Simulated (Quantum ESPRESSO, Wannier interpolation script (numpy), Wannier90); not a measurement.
# Spin Hall response of 1T WTe2 monolayer, part 3 of 3

Wanted: a Wannier model of 1T WTe2 monolayer with spin–orbit coupling and its spin Hall conductivity.

Quantum ESPRESSO and Wannier90; PBE, plane waves, spinors with spin–orbit coupling; Wannier interpolation.

So far. Step 3 (Relaxation): Over 10 geometries the lattice constant goes from 3.546 to 3.516 Å and the thickness between the outer atoms from 3.68 to 3.73 Å; the total force ends at 9.0e-4 eV/Å. Step 4 (The state with spin–orbit coupling): The run, held to time reversal, converged; its Fermi energy lies at 3.65 eV on this program's zero.

## Step 10: Berry-phase sums

Level of this step: Wannier interpolation of PBE plane-wave DFT on spinors with spin-orbit coupling, PseudoDojo norm-conserving fully relativistic potentials; rigid bands, intrinsic parts (Wannier interpolation script (numpy)).

Now the model is summed over the zone. Several meshes show the convergence; the finer ones use the symmetry of the state to skip equivalent points.

A script takes Wannier90's subspace and gauge as they are, with no iterations of its own, and reads the exact spin matrices. Pairs of states closer than 0.02 eV are damped in the spin and orbital sums (the key broadening serves the optics alone). Meshes are rounded to multiples of the Wannier mesh, and the results are averaged over the point group, which imposes its zeros and equalities. The cell holds 16.5 Å along the normal, vacuum included. Logs give S/cm of that cell; tables and results give the sheet's conductance, and components with a current or field along the normal have no meaning.

berry.in reads:

```
seed = w
model = wannier90
reduce_mesh = true
fermi_energy = 3.65896
temperature = 100
threads = 4
meshes = 55 55 1  115 115 1  170 170 1
outer_window = -10.3 22.11
frozen_window = -10.3 6.8
broadening = 0.1
filled_bands = 18
```

Run with:

```
$ python berry.py berry.in
```

The log of the run:

```text
Wannier interpolation of Berry-phase quantities

 bands 94, functions 28, k-points 25 (5 5 1), neighbours 8
 states in the outer window: 82 to 92; frozen: 24 to 26
 subspace: Omega_I = 48.4656 A^2 [...]; least singular value of the projections 1.36e-01; [...]; share on the trial orbitals 0.9158
 total spread 62.4549 A^2
   n      centre (A)                     spread (A^2)
   1    0.0000    0.0003    8.5332     6.2781
   2    0.0000    0.0001    8.2622     4.1047
   3    0.0000   -0.0002    8.2308     1.9661
   4    0.0000    0.0001    8.2292     1.9676
   5    0.0000    0.0001    8.2302     2.1388
   6    0.0000    0.0000    8.2298     2.1368
[...]
sums are averaged over 24 operations of the point group (12 with time reversal)
 model ready after 1 s

 anomalous Hall conductivity at the Fermi level (S/cm)
   mesh            T = 0: yz          zx          xy    |  T: yz          zx          xy       seconds   points summed
   55   55    1          0.0         0.0         0.0  |         0.0         0.0         0.0       1.5      3025
  115  115    1          0.0         0.0         0.0  |         0.0         0.0         0.0       0.7      1400
  170  170    1          0.0         0.0         0.0  |         0.0         0.0         0.0       1.4      2850
 mesh 55 55 1: spin Hall z:xy x:yz y:zx    -423.6      -9.5      23.6; orbital    -540.4     146.0    1278.9; Nernst   0.000   0.000   0.000
 mesh 115 115 1: spin Hall z:xy x:yz y:zx    -405.9     -11.9      20.9; orbital    -564.0     148.2    1294.6; Nernst   0.000   0.000   0.000
 mesh 170 170 1: spin Hall z:xy x:yz y:zx    -406.9     -11.9      21.0; orbital    -562.8     148.3    1294.2; Nernst   0.000   0.000   0.000
 largest part removed by the averaging on the shifted mesh 55 55 1 (noise of model and mesh): ahc 1, shc 29, ohc 102

 at the Fermi level, T = 100 K: states below 17.993, density of states 1.039 /eV a cell
[...]
plasma energies xx yy zz (eV):    1.003    1.003    0.000
[...]
spin Hall conductivity ((hbar/e) S/cm); rows current, columns field
   x       -47.2        0.0        0.0
             0.0       47.2      -11.9
             0.0      -21.0        0.0
   y         0.0       47.2       11.9
            47.2        0.0        0.0
            21.0        0.0        0.0
   z         0.0     -406.9        0.0
           406.9        0.0        0.0
             0.0        0.0        0.0
 orbital (atom-centred) Hall conductivity ((hbar/e) S/cm); rows current, columns field
   x        64.5        0.0        0.0
             0.0      -64.5      148.3
             0.0    -1294.2        0.0
   y         0.0      -64.5     -148.3
           -64.5        0.0        0.0
          1294.2        0.0        0.0
   z         0.0     -562.8        0.0
           562.8        0.0        0.0
             0.0        0.0        0.0
[...]
hybrid Wannier centres of the lowest 18 bands of the model
   normal  place   least direct gap (eV)   Z2
   b3      0.0          0.143                  0

 done after 5 s
```

Run time: 5.9 s. Hardware: 4 threads of Arm Neoverse V1, shared host; peak memory 0.19 GiB.

The coarse mesh showed a gap, so the Fermi energy was left as typed; on the dense mesh the bands cross it and the electron count is off, so these sums are not taken as properties.

Numbers from this step:

```yaml
least_singular_value_of_the_projections: 0.1358
miss_along_the_path_near_the_fermi_energy_r_m_s: 0.0489 eV
miss_along_the_path_near_the_fermi_energy_largest: 0.1787 eV
```

## Step 11: Spin Hall conductivity by postw90

postw90 gives one component by its own formula, as a check of size and sign.

w.win reads:

```
(the same file with)
berry = true
berry_task = shc
shc_method = qiao
berry_kmesh = 50 50 1
shc_alpha = 1
shc_beta = 2
shc_gamma = 3
kubo_adpt_smr = false
kubo_smr_fixed_en_width = 0.1
fermi_energy_min = 2.6590
fermi_energy_max = 4.6590
fermi_energy_step = 0.1
```

Run with:

```
$ OMP_NUM_THREADS=1 mpirun -n 4 postw90.x w > shc.out
```

The log of the run:

```text
[excerpt: banners, tables of k-points and intermediate centres left out]
                                    SYSTEM
                                    ------
                              Lattice Vectors (Ang)
                    a_1     3.515585   0.000000   0.000000
                    a_2    -1.757793   3.044586   0.000000
                    a_3     0.000000   0.000000  16.460000
                   Unit Cell Volume:     176.17962  (Ang^3)
                        Reciprocal-Space Vectors (Ang^-1)
                    b_1     1.787237   1.031862  -0.000000
                    b_2     0.000000   2.063724   0.000000
                    b_3     0.000000  -0.000000   0.381725
 *----------------------------------------------------------------------------*
 |   Site       Fractional Coordinate          Cartesian Coordinate (Ang)     |
 +----------------------------------------------------------------------------+
 | w    1   0.00000   0.00000   0.50000   |    0.00000   0.00000   8.23000    |
 | te   1   0.33333   0.66667   0.61343   |   -0.00000   2.02972  10.09707    |
 | te   2   0.66667   0.33333   0.38657   |    1.75779   1.01486   6.36293    |
 *----------------------------------------------------------------------------*
 *-------------------------------- POSTW90 -----------------------------------*
 |  Number of Wannier Functions               :                28             |
 |  Number of electrons per state             :                 1             |
 |  Scissor shift applied to conduction bands :             0.000             |
 |  Number of valence bands                   :       not defined             |
 |  Fermi energy     :      21 steps from    2.659 to    4.659 eV             |
 |  Output verbosity (1=low, 5=high)          :                 1             |
[... cut ...]
 | Completeness relation is fully satisfied [Eq. (B1), PRB 56, 12847 (1997)]  |
 +----------------------------------------------------------------------------+
 |                  b_k Vectors (Ang^-1) and Weights (Ang^2)                  |
 |                  ----------------------------------------                  |
 |            No.         b_k(x)      b_k(y)      b_k(z)        w_b           |
 |            ---        --------------------------------     --------        |
 +----------------------------------------------------------------------------+
 |                           b_k Directions (Ang^-1)                          |
 |                           -----------------------                          |
 |            No.           x           y           z                         |
 |            ---        --------------------------------                     |
 +----------------------------------------------------------------------------+
 Reading restart information from file w.chk :
 written on   at 00:16:12 ... done
 Reading overlaps from w.mmn in get_AA_R
 Computed and read Wannier centres different. This can happen for guiding_centres=T
 Reading spin matrices from w.spn in get_SS_R : Created
 Reading spin matrices from w.spn in get_SHC_R : Created
 Reading overlaps from w.mmn in get_SHC_R
 Properties calculated in module  b e r r y
   * Spin Hall Conductivity
     Qiao's SHC (Phys.Rev.B 98.214402)
     Fermi energy scan
 Calculation started
 Interpolation grid: 50 50 1
 Using fixed smearing
       fixed smearing width    0.100 eV
 Output data files related to Spin Hall conductivity:
   * w-shc-fermiscan.dat
 All done: postw90 exiting
```

T = 0 K, mesh [50, 50, 1]. Table of spin Hall conductivity, z:xy by shift of the Fermi energy, zero at the Fermi energy typed for the model:

| shift of the Fermi energy (eV) | spin Hall conductivity, z:xy ((hbar/e) e²/h) |
| --- | --- |
| -1.000 | -0.363 |
| -0.900 | -0.371 |
| -0.800 | -0.469 |
| -0.700 | -0.548 |
| -0.600 | -0.628 |
| -0.500 | -0.746 |
| -0.400 | -0.873 |
| -0.300 | -1.08 |
| -0.200 | -1.32 |
| -0.100 | -1.52 |
| 0.000 | -1.66 |
| 0.100 | -1.18 |
| 0.200 | -0.738 |
| 0.300 | -0.562 |
| 0.400 | -0.783 |
| 0.500 | -1.47 |
| 0.600 | -1.10 |
| 0.700 | -0.584 |
| 0.800 | 0.377 |
| 0.900 | 1.16 |
| 1.000 | 1.44 |

The scan is centred on the Fermi energy typed for the model. At zero temperature and on this coarse mesh it is a rough check.

## Step 12: Results

| Quantity | Value |
| --- | --- |
| Hall conductivities | none obtained |

What this shows: No Hall value is taken from this chain: the electron count at the typed Fermi energy is off, as told above.

[Logs and program files are shortened in this print: banners, set-up blocks, solver, clock and traceback lines can be left out without a mark of their own.]

[Logs are printed without paths, hosts, clocks, repeated set-up lines and the standing remarks that a program may print on its own settings, such as how far it seeks lower states.]

[Hosts, paths, dates, database ids (printed as entryN), source tags and the programs' standing remarks are cut or masked in the printed files.]

[Where a cell is said to come from a database of computed structures, the database is the Materials Project.]

[Lattice constants of own cells that a recipe calls measured were typed without a cited source.]

[This study's Quantum ESPRESSO runs used version 7.5.]
